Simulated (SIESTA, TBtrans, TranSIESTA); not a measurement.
# two Li(100) faces with their outer planes 2.6 Å apart: electron transport, first of a series, part 2 of 3

How does the conductance change along a series of junctions, the first being two Li(100) faces with their outer planes 2.6 Å apart? The current runs along the third cell vector; the first and last atoms are layers of the leads.

SIESTA 5.4.2, TranSIESTA 5.4.2 and TBtrans 5.4.2; PBE, numerical atomic orbitals (DZP), PseudoDojo norm-conserving files converted to PSML; Green functions with half-infinite leads (the session's first sound run).

So far. Step 2 (One principal layer of the lead): SIESTA lists orbital radii in bohr. The longest on the lead's atoms, 8.99 bohr, is 4.76 Å, so two such orbitals overlap up to 9.51 Å; the nearest atoms of layers two apart are 8.94 Å apart. The projectors of the pseudopotentials let the Hamiltonian reach a little farther than the overlap. Step 3 (The junction at zero bias, case gap 2.6 Å): The open region is not held to a fixed charge; it ends 0.0052 electron under neutrality, which is small.

### Step 4. T(E) at 0 V, case gap 2.6 Å

This step: PBE, numerical atomic orbitals (DZP), PseudoDojo norm-conserving files converted to PSML; open system by non-equilibrium Green functions (TBtrans 5.4.2).

T(E) comes from the Green function of the saved Hamiltonian with both leads attached, energy by energy.

Contents of TBT.fdf:

```
TS.Voltage 0 eV
%block TBT.k
  14 0 0 0.0
  0 14 0 0.0
  0 0 1 0.0
%endblock TBT.k
%block TBT.Contour.line
  from -1.02 eV to 1.02 eV
  delta 0.04 eV
  method mid-rule
%endblock TBT.Contour.line
TBT.T.Bulk true
TBT.DOS.Gf true
TBT.T.Eig 0
TBT.Elecs.Eta 0.0001 eV
%include DEV.fdf
```

Command:

```console
$ OMP_NUM_THREADS=1 mpirun -n 4 tbtrans TBT.fdf > s0.tbt0.out
```

Log:

```text
[set-up: chosen lines alone; mixer, timer, moment and ruler lines and repeats of a warning are left out throughout]
                           *  WELCOME TO TBtrans  *
reinit: Reading from file TBT.fdf
reinit: System Label: DEV
tbt: Number of transport k-points = 100
tbt: Electronic temperature (reference)             =  300.0000 K
tbt: No applied bias
tbt:           >> Electrodes <<
tbt: >> Left
tbt:   Chemical shift                               =    0.000000 eV
tbt:   Electronic temperature                       =  300.000000 K
tbt:   Electrode self-energy imaginary Eta          =  0.1000E-03 eV
tbt: >> Right
tbt:   Chemical shift                               =    0.000000 eV
tbt:   Electronic temperature                       =  300.000000 K
tbt:   Electrode self-energy imaginary Eta          =  0.1000E-03 eV
ts:              >> TBtrans contour <<
 Left principal cell is extending out with 64 elements:
    Atom 4 connects with atom 1
    Orbital 23 connects with orbital 5
    Hamiltonian value: |H(23,2357)|@R=2 =  0.223E-02 eV
    Overlap          :  S(23,2357)|@R=2 = -0.655E-05
 Right principal cell is extending out with 64 elements:
    Atom 1 connects with atom 4
    Orbital 5 connects with orbital 23
    Hamiltonian value: |H(5,3551)|@R=-2 =  0.223E-02 eV
    Overlap          :  S(5,3551)|@R=-2 = -0.655E-05
Region (4): [A]-device
  [ 5 -- 8 ]
  [ 1 -- 4 ]
  [ 5 -- 8 ]
  [ 9 -- 12 ]
  [ 5 -- 8 ]
Region (2): [TRI] device region
tbt: [memory] sum of electrode and sparse: 1.378 MB
tbt: Estimated file size of DEV.TBT.nc: 1.466 MB
[...]
Currents (ensure entire Fermi function window):
Left -> Right, V [V] / I [A]:  0.00000     V /  0.00000     A
Left -> Right, V [V] / P [W]:  0.00000     V /  0.00000     W
```

It took 4.5 s on 4 MPI ranks of Arm Neoverse V1, shared host; peak memory 0.16 GiB.

Numbers from this step:

- transmission at the Fermi level: 0.9360
- open channels of the lead: 1.229
- conductance: 0.9353 G₀
- conductance per area: 6.12e14 S/m²
- thermopower: -2.201 μV/K

One spin. The transmission by energy, zero at the Fermi level:

```csv
energy (eV),transmission
-1.000,0.649
-0.920,0.675
-0.800,0.709
-0.720,0.732
-0.600,0.766
-0.520,0.786
-0.440,0.806
-0.320,0.839
-0.240,0.862
-0.160,0.888
-0.040,0.924
0.000,0.936
0.040,0.946
0.160,0.979
0.240,1.00
0.320,1.00
0.440,0.954
0.520,0.894
0.600,0.904
0.720,0.874
0.800,0.876
0.920,0.794
1.000,0.753
```

At the mean Fermi level; k in fractions of b1, b2. Transmission by k, the first 40 of 100 rows:

| k1 | k2 | weight | t |
| --- | --- | --- | --- |
| -0.4286 | 0 | 0.0102 | 1.319 |
| -0.3571 | 0 | 0.0102 | 0.9948 |
| -0.2857 | 0 | 0.0102 | 0.9998 |
| -0.2143 | 0 | 0.0102 | 0.9958 |
| -0.1429 | 0 | 0.0102 | 0.9901 |
| -0.07143 | 0 | 0.0102 | 0.9845 |
| 0 | 0 | 0.005102 | 0.9819 |
| 0.5 | 0 | 0.005102 | 1.514 |
| -0.4286 | 0.07143 | 0.0102 | 1.284 |
| -0.3571 | 0.07143 | 0.0102 | 0.9918 |
| -0.2857 | 0.07143 | 0.0102 | 1 |
| -0.2143 | 0.07143 | 0.0102 | 0.997 |
| -0.1429 | 0.07143 | 0.0102 | 0.9917 |
| -0.07143 | 0.07143 | 0.0102 | 0.9868 |
| 0 | 0.07143 | 0.0102 | 0.9845 |
| 0.07143 | 0.07143 | 0.0102 | 0.9868 |
| 0.1429 | 0.07143 | 0.0102 | 0.9917 |
| 0.2143 | 0.07143 | 0.0102 | 0.997 |
| 0.2857 | 0.07143 | 0.0102 | 1 |
| 0.3571 | 0.07143 | 0.0102 | 0.9918 |
| 0.4286 | 0.07143 | 0.0102 | 1.284 |
| 0.5 | 0.07143 | 0.0102 | 1.489 |
| -0.4286 | 0.1429 | 0.0102 | 1.144 |
| -0.3571 | 0.1429 | 0.0102 | 0.9783 |
| -0.2857 | 0.1429 | 0.0102 | 0.9981 |
| -0.2143 | 0.1429 | 0.0102 | 0.9994 |
| -0.1429 | 0.1429 | 0.0102 | 0.9956 |
| -0.07143 | 0.1429 | 0.0102 | 0.9917 |
| 0 | 0.1429 | 0.0102 | 0.9901 |
| 0.07143 | 0.1429 | 0.0102 | 0.9917 |
| 0.1429 | 0.1429 | 0.0102 | 0.9956 |
| 0.2143 | 0.1429 | 0.0102 | 0.9994 |
| 0.2857 | 0.1429 | 0.0102 | 0.9981 |
| 0.3571 | 0.1429 | 0.0102 | 0.9783 |
| 0.4286 | 0.1429 | 0.0102 | 1.144 |
| 0.5 | 0.1429 | 0.0102 | 1.397 |
| -0.4286 | 0.2143 | 0.0102 | 0.8832 |
| -0.3571 | 0.2143 | 0.0102 | 0.9487 |
| -0.2857 | 0.2143 | 0.0102 | 0.988 |
| -0.2143 | 0.2143 | 0.0102 | 0.9991 |

Mulliken DOS an atom, one spin over height of the atomic layer and energy from the Fermi level.

Ten even steps from '_' (0.15 states/eV) to '@' (0.73 states/eV), each cell a mean:
```
________
__....__
........
........
........
__....__
--@@@@--
..::::..
........
__....__
__....__
________
________
________
________
________
________
________
________
________
________
________
```
Columns: height of the atomic layer (Å) from 7.74 to 13.8 (not evenly spaced); rows upwards: energy from the Fermi level (eV) from -1 to 1.

One spin. The open channels of the lead by energy, zero at the Fermi level:

```
energy (eV)  open channels of the lead
     -1.000                      0.903
     -0.920                      0.903
     -0.800                      0.943
     -0.720                      0.984
     -0.600                      0.984
     -0.520                       1.03
     -0.440                       1.03
     -0.320                       1.09
     -0.240                       1.15
     -0.160                       1.19
     -0.040                       1.23
      0.000                       1.23
      0.040                       1.23
      0.160                       1.27
      0.240                       1.31
      0.320                       1.30
      0.440                       1.28
      0.520                       1.22
      0.600                       1.26
      0.720                       1.18
      0.800                       1.24
      0.920                       1.12
      1.000                       1.04
```

One spin; device region. The density of states, device by energy, zero at the Fermi level; read off at these points:

energy (eV), density of states, device (states/eV) and a bar from the least value:
```
   -1.000       0.64 
   -0.960       0.64 
   -0.880       0.63 
   -0.840       0.62 
   -0.800       0.63 
   -0.720       0.65 
   -0.680       0.65 
   -0.640       0.65 
   -0.560       0.64 
   -0.520       0.64 
   -0.440       0.64 
   -0.400       0.66 
   -0.360       0.69 #
   -0.280       0.72 #
   -0.240       0.76 #
   -0.200       0.77 #
   -0.120       0.80 ##
   -0.080       0.81 ##
   -0.040       0.84 ##
    0.000       0.85 ##
    0.040       0.85 ##
    0.080       0.86 ##
    0.120       0.87 ##
    0.200       0.93 ###
    0.240       0.97 ###
    0.280       0.96 ###
    0.360       0.91 ###
    0.400       0.95 ###
    0.440       3.86 ##############################
    0.520       0.82 ##
    0.560       0.85 ##
    0.640       0.93 ###
    0.680       0.85 ##
    0.720       0.87 ##
    0.800       1.11 #####
    0.840       0.87 ##
    0.880       0.87 ##
    0.960       0.71 #
    1.000       0.71 #
```

The conductance is 0.935 G0. By hand: With G0 = 2e²/h = 77.48 µS, G = 0.935 × 77.48 µS = 72.5 µS, a resistance of 13.8 kΩ a cell. Mott's formula S = −(π²k²T/3e) d ln T/dE has the factor 7.33 µV/K × eV at 300 K; T(−0.05 eV) = 0.9213 and T(+0.05 eV) = 0.9488 give a slope of 0.295 per eV and S ≈ -2.16 µV/K, against -2.20 from the full integral. Per area that is a resistance of 0.00163 Ω µm², or 0.387 fΩ m² once the contact resistance of the lead's 1.225 channels (thermal mean) is taken off.

### Step 5. Self-consistent junction, 0 V, case gap 3.1 Å

This step: PBE, numerical atomic orbitals (DZP), PseudoDojo norm-conserving files converted to PSML; open system by non-equilibrium Green functions (TranSIESTA 5.4.2).

Changed here: gap 3.1 Å.

Contents of DEV.fdf:

```
SystemLabel DEV
NumberOfAtoms 12
NumberOfSpecies 1
%block ChemicalSpeciesLabel
  1 3 Li
%endblock ChemicalSpeciesLabel
LatticeConstant 1.0 Ang
%block LatticeVectors
  3.440000 0.000000 0.000000
  0.000000 3.440000 0.000000
  0.000000 0.000000 22.020000
%endblock LatticeVectors
AtomicCoordinatesFormat Ang
%block AtomicCoordinatesAndAtomicSpecies
  0.000000 0.000000 0.860000 1
  1.720000 1.720000 2.580000 1
  0.000000 0.000000 4.300000 1
  1.720000 1.720000 6.020000 1
  0.000000 0.000000 7.740000 1
  1.720000 1.720000 9.460000 1
  0.000000 0.000000 12.560000 1
  1.720000 1.720000 14.280000 1
  0.000000 0.000000 16.000000 1
  1.720000 1.720000 17.720000 1
  0.000000 0.000000 19.440000 1
  1.720000 1.720000 21.160000 1
%endblock AtomicCoordinatesAndAtomicSpecies
XC.Functional GGA
XC.Authors PBE
PAO.BasisSize DZP
PAO.EnergyShift 0.01 Ry
PAO.SplitNorm 0.15
Mesh.Cutoff 300 Ry
ElectronicTemperature 300 K
Spin non-polarized
MaxSCFIterations 200
SCF.MustConverge true
SCF.DM.Tolerance 0.002
SCF.H.Tolerance 0.03 eV
TS.SCF.DM.Tolerance 0.0001
TS.SCF.H.Tolerance 2.205e-04 Ry
SCF.Mixer.Method Pulay
SCF.Mixer.Weight 0.05
SCF.Mixer.History 10
WriteMullikenPop 1
PAO.Polarization.NonPerturbative true
%block kgrid.MonkhorstPack
  8 0 0 0.0
  0 8 0 0.0
  0 0 3 0.0
%endblock kgrid.MonkhorstPack
%block TS.Elecs
  Left
  Right
%endblock TS.Elecs
%block TS.Elec.Left
  HS ELEC.TSHS
  DM-init bulk
  chemical-potential Left
  semi-inf-direction -A3
  electrode-position 1
  bulk true
  Eta 0.0001 eV
  Out-of-core true
  tbt.Out-of-core false
%endblock TS.Elec.Left
%block TS.Elec.Right
  HS ELEC.TSHS
  DM-init bulk
  chemical-potential Right
  semi-inf-direction +A3
  electrode-position end -1
  bulk true
  Eta 0.0001 eV
  Out-of-core true
  tbt.Out-of-core false
%endblock TS.Elec.Right
%block TS.ChemPots
  Left
  Right
%endblock TS.ChemPots
%block TS.ChemPot.Left
  mu V/2
  contour.eq
    begin
      C-Left
      T-Left
    end
%endblock TS.ChemPot.Left
%block TS.Contour.C-Left
  part circle
  from -70.0 eV + V/2 to -10 kT + V/2
  points 40
  method g-legendre
%endblock TS.Contour.C-Left
%block TS.Contour.T-Left
  part tail
  from prev to inf
  points 10
  method g-fermi
%endblock TS.Contour.T-Left
%block TS.ChemPot.Right
  mu -V/2
  contour.eq
    begin
      C-Right
      T-Right
    end
%endblock TS.ChemPot.Right
%block TS.Contour.C-Right
  part circle
  from -70.0 eV - V/2 to -10 kT - V/2
  points 40
  method g-legendre
%endblock TS.Contour.C-Right
%block TS.Contour.T-Right
  part tail
  from prev to inf
  points 10
  method g-fermi
%endblock TS.Contour.T-Right
TS.Elecs.Neglect.Principal true
TS.Contours.Eq.Pole 2.5 eV
%block TS.Contours.nEq
  neq
%endblock TS.Contours.nEq
%block TS.Contour.nEq.neq
  part line
  from -|V|/2 - 5 kT to |V|/2 + 5 kT
  delta 0.02 eV
  method mid-rule
%endblock TS.Contour.nEq.neq
Diag.ParallelOverK true
SaveElectrostaticPotential true
DM.UseSaveDM true
SolutionMethod transiesta
TS.Voltage 0 eV
TS.SCF.dQ.Converge false
TS.Contours.nEq.Eta 0.005 eV
```

Command:

```console
$ OMP_NUM_THREADS=1 mpirun -n 4 siesta DEV.fdf > s1.scf0.out
```

Log:

```text
[...]
initatomlists: Number of atoms, orbitals, and projectors:     12    72    96
siesta: k-grid: Number of k-points = 110
ts: Voltage                                         =    0.0000 Volts
Attempting to read DM, EDM from TSDE file... Failed...
Attempting to read DM from file... Failed...
InitMesh: MESH = 36 x 36 x 240 = 311040
[...]
iscf     Eharris(eV)        E_KS(eV)     FreeEng(eV)     dDmax    Ef(eV) dHmax(eV)
[...]
ts-scf:   13    -2470.779678    -2470.759825    -2470.759825  0.000324 -6.084207  0.001130
[...]
ts-scf:   15    -2470.766786    -2470.759853    -2470.759853  0.000162 -6.084207  0.002268
ts-q:    11.332    11.307     0.678    11.307     0.678 -0.435E-02
ts-scf:   16    -2470.763114    -2470.761463    -2470.761463  0.000044 -6.084207  0.000185
[...]
SCF Convergence by DM+H criterion
max |DM_out - DM_in|         :     0.0000438203
max |H_out - H_in|      (eV) :     0.0001852671
     Q(TS) - Q(dev)          :    -0.0043531481
SCF cycle converged after 16 iterations
Total charge                  [Q]  :     35.99565
Excess charge                [dQ]  : -4.35315E-03
siesta:         Total =   -2349.802169
siesta:         Fermi =      -6.084207
Job completed
```

Wall time 26 s (4 MPI ranks); peak memory 0.81 GiB.

The open region is not held to a fixed charge; it ends 0.0043 electron under neutrality, which is small.

### Step 6. T(E) at 0 V, case gap 3.1 Å

This step: PBE, numerical atomic orbitals (DZP), PseudoDojo norm-conserving files converted to PSML; open system by non-equilibrium Green functions (TBtrans 5.4.2).

TBT.fdf is that of step 4.

Command:

```console
$ OMP_NUM_THREADS=1 mpirun -n 4 tbtrans TBT.fdf > s1.tbt0.out
```

Log:

```text
[set-up: chosen lines alone; mixer, timer, moment and ruler lines and repeats of a warning are left out throughout]
                           *  WELCOME TO TBtrans  *
reinit: Reading from file TBT.fdf
reinit: System Label: DEV
tbt: Number of transport k-points = 100
tbt: Electronic temperature (reference)             =  300.0000 K
tbt: No applied bias
tbt:           >> Electrodes <<
tbt: >> Left
tbt:   Chemical shift                               =    0.000000 eV
tbt:   Electronic temperature                       =  300.000000 K
[...]
Overlap          :  S(23,2357)|@R=2 = -0.655E-05
 Right principal cell is extending out with 64 elements:
    Atom 1 connects with atom 4
    Orbital 5 connects with orbital 23
    Hamiltonian value: |H(5,3551)|@R=-2 =  0.223E-02 eV
    Overlap          :  S(5,3551)|@R=-2 = -0.655E-05
Region (4): [A]-device
  [ 5 -- 8 ]
  [ 1 -- 4 ]
  [ 5 -- 8 ]
  [ 9 -- 12 ]
  [ 5 -- 8 ]
Region (2): [TRI] device region
tbt: [memory] sum of electrode and sparse: 1.348 MB
tbt: Estimated file size of DEV.TBT.nc: 1.466 MB
[...]
Currents (ensure entire Fermi function window):
Left -> Right, V [V] / I [A]:  0.00000     V /  0.00000     A
Left -> Right, V [V] / P [W]:  0.00000     V /  0.00000     W
```

Wall time 4.5 s (4 MPI ranks); peak memory 0.17 GiB.

One spin. Transmission against energy, zero at the Fermi level:

| energy (eV) | transmission |
| --- | --- |
| -1.000 | 0.492 |
| -0.920 | 0.517 |
| -0.800 | 0.549 |
| -0.720 | 0.571 |
| -0.600 | 0.604 |
| -0.520 | 0.624 |
| -0.440 | 0.645 |
| -0.320 | 0.678 |
| -0.240 | 0.699 |
| -0.160 | 0.722 |
| -0.040 | 0.755 |
| 0.000 | 0.766 |
| 0.040 | 0.776 |
| 0.160 | 0.809 |
| 0.240 | 0.829 |
| 0.320 | 0.833 |
| 0.440 | 0.808 |
| 0.520 | 0.766 |
| 0.600 | 0.775 |
| 0.720 | 0.745 |
| 0.800 | 0.736 |
| 0.920 | 0.682 |
| 1.000 | 0.644 |

The conductance is 0.766 G0, 18 % under that of the case gap 2.6 Å. By hand: Mott's formula S = −(π²k²T/3e) d ln T/dE has the factor 7.33 µV/K × eV at 300 K; T(−0.05 eV) = 0.7523 and T(+0.05 eV) = 0.7790 give a slope of 0.349 per eV and S ≈ -2.56 µV/K, against -2.58 from the full integral. Per area that is a resistance of 0.00199 Ω µm², or 0.748 fΩ m² once the contact resistance of the lead's 1.225 channels (thermal mean) is taken off.

### Step 7. The junction at zero bias, case gap 3.6 Å

This step: PBE, numerical atomic orbitals (DZP), PseudoDojo norm-conserving files converted to PSML; open system by non-equilibrium Green functions (TranSIESTA 5.4.2).

Changed here: gap 3.6 Å.

DEV.fdf, as its differences from that of step 5:

```diff
@@ -10,3 +10,3 @@
   0.000000 3.440000 0.000000
-  0.000000 0.000000 22.020000
+  0.000000 0.000000 22.520000
 %endblock LatticeVectors
@@ -20,8 +20,8 @@
   1.720000 1.720000 9.460000 1
-  0.000000 0.000000 12.560000 1
-  1.720000 1.720000 14.280000 1
-  0.000000 0.000000 16.000000 1
-  1.720000 1.720000 17.720000 1
-  0.000000 0.000000 19.440000 1
-  1.720000 1.720000 21.160000 1
+  0.000000 0.000000 13.060000 1
+  1.720000 1.720000 14.780000 1
+  0.000000 0.000000 16.500000 1
+  1.720000 1.720000 18.220000 1
+  0.000000 0.000000 19.940000 1
+  1.720000 1.720000 21.660000 1
 %endblock AtomicCoordinatesAndAtomicSpecies
@@ -49,3 +49,3 @@
   0 8 0 0.0
-  0 0 3 0.0
+  0 0 2 0.0
 %endblock kgrid.MonkhorstPack
```

Command:

```console
$ OMP_NUM_THREADS=1 mpirun -n 4 siesta DEV.fdf > s2.scf0.out
```

Log:

```text
[...]
initatomlists: Number of atoms, orbitals, and projectors:     12    72    96
siesta: k-grid: Number of k-points = 77
ts: Voltage                                         =    0.0000 Volts
Attempting to read DM, EDM from TSDE file... Failed...
Attempting to read DM from file... Failed...
InitMesh: MESH = 36 x 36 x 240 = 311040
[...]
iscf     Eharris(eV)        E_KS(eV)     FreeEng(eV)     dDmax    Ef(eV) dHmax(eV)
[...]
ts-scf:    9    -2470.804359    -2470.560593    -2470.560593  0.005298 -6.077798  0.033273
[...]
mix: Pulay -- inversion failed, > SVD [rank/size] 6 / 9
ts-q:    11.344    11.307     0.673    11.307     0.673 -0.332E-02
ts-scf:   12    -2470.589951    -2470.592292    -2470.592292  0.000049 -6.077798  0.000115
[...]
SCF Convergence by DM+H criterion
max |DM_out - DM_in|         :     0.0000494827
max |H_out - H_in|      (eV) :     0.0001153162
     Q(TS) - Q(dev)          :    -0.0033155779
SCF cycle converged after 12 iterations
Total charge                  [Q]  :     35.99668
Excess charge                [dQ]  : -3.31558E-03
siesta:         Total =   -2349.632998
siesta:         Fermi =      -6.077798
Job completed
```

Run time: 25 s. Hardware: 4 MPI ranks; peak memory 0.81 GiB.

The open region is not held to a fixed charge; it ends 0.0033 electron under neutrality, which is small.

### Step 8. Transmission at zero bias, case gap 3.6 Å

This step: PBE, numerical atomic orbitals (DZP), PseudoDojo norm-conserving files converted to PSML; open system by non-equilibrium Green functions (TBtrans 5.4.2).

TBT.fdf is that of step 6.

Command:

```console
$ OMP_NUM_THREADS=1 mpirun -n 4 tbtrans TBT.fdf > s2.tbt0.out
```

Log:

```text
[set-up: chosen lines alone; mixer, timer, moment and ruler lines and repeats of a warning are left out throughout]
                           *  WELCOME TO TBtrans  *
reinit: Reading from file TBT.fdf
reinit: System Label: DEV
tbt: Number of transport k-points = 100
tbt: Electronic temperature (reference)             =  300.0000 K
tbt: No applied bias
tbt:           >> Electrodes <<
tbt: >> Left
tbt:   Chemical shift                               =    0.000000 eV
tbt:   Electronic temperature                       =  300.000000 K
[...]
Overlap          :  S(23,2357)|@R=2 = -0.655E-05
 Right principal cell is extending out with 64 elements:
    Atom 1 connects with atom 4
    Orbital 5 connects with orbital 23
    Hamiltonian value: |H(5,3551)|@R=-2 =  0.223E-02 eV
    Overlap          :  S(5,3551)|@R=-2 = -0.655E-05
Region (4): [A]-device
  [ 5 -- 8 ]
  [ 1 -- 4 ]
  [ 5 -- 8 ]
  [ 9 -- 12 ]
  [ 5 -- 8 ]
Region (2): [TRI] device region
tbt: [memory] sum of electrode and sparse: 1.344 MB
tbt: Estimated file size of DEV.TBT.nc: 1.466 MB
[...]
Currents (ensure entire Fermi function window):
Left -> Right, V [V] / I [A]:  0.00000     V /  0.00000     A
Left -> Right, V [V] / P [W]:  0.00000     V /  0.00000     W
```

Elapsed: 4.5 s, on 4 MPI ranks; peak memory 0.18 GiB.

One spin. Table of transmission by energy, zero at the Fermi level:

```
energy (eV)  transmission
     -1.000         0.345
     -0.960         0.360
     -0.880         0.379
     -0.840         0.390
     -0.800         0.400
     -0.720         0.421
     -0.680         0.431
     -0.640         0.440
     -0.560         0.462
     -0.520         0.473
     -0.440         0.493
     -0.400         0.503
     -0.360         0.514
     -0.280         0.535
     -0.240         0.546
     -0.200         0.557
     -0.120         0.579
     -0.080         0.589
     -0.040         0.601
      0.000         0.612
      0.040         0.623
      0.080         0.634
      0.120         0.645
      0.200         0.667
      0.240         0.678
      0.280         0.686
      0.360         0.700
      0.400         0.705
      0.440         0.697
      0.520         0.668
      0.560         0.676
      0.640         0.677
      0.680         0.654
      0.720         0.657
      0.800         0.653
      0.840         0.640
      0.880         0.631
      0.960         0.580
      1.000         0.587
```

The conductance is 0.612 G0, 0.65 times that of the case gap 2.6 Å. Per area that is a resistance of 0.00250 Ω µm², or 1.25 fΩ m² once the contact resistance of the lead's 1.225 channels (thermal mean) is taken off.

(Part 2 of 3 ends here.)

[Logs are printed without paths, hosts, clocks, repeated set-up lines and the standing remarks that a program may print on its own settings, such as how far it seeks lower states.]

[Hosts, paths, dates, database ids (printed as entryN), source tags and the programs' standing remarks are cut or masked in the printed files.]

[The hand estimate by Mott's formula is printed only where it lies within 25 % of the full integral.]
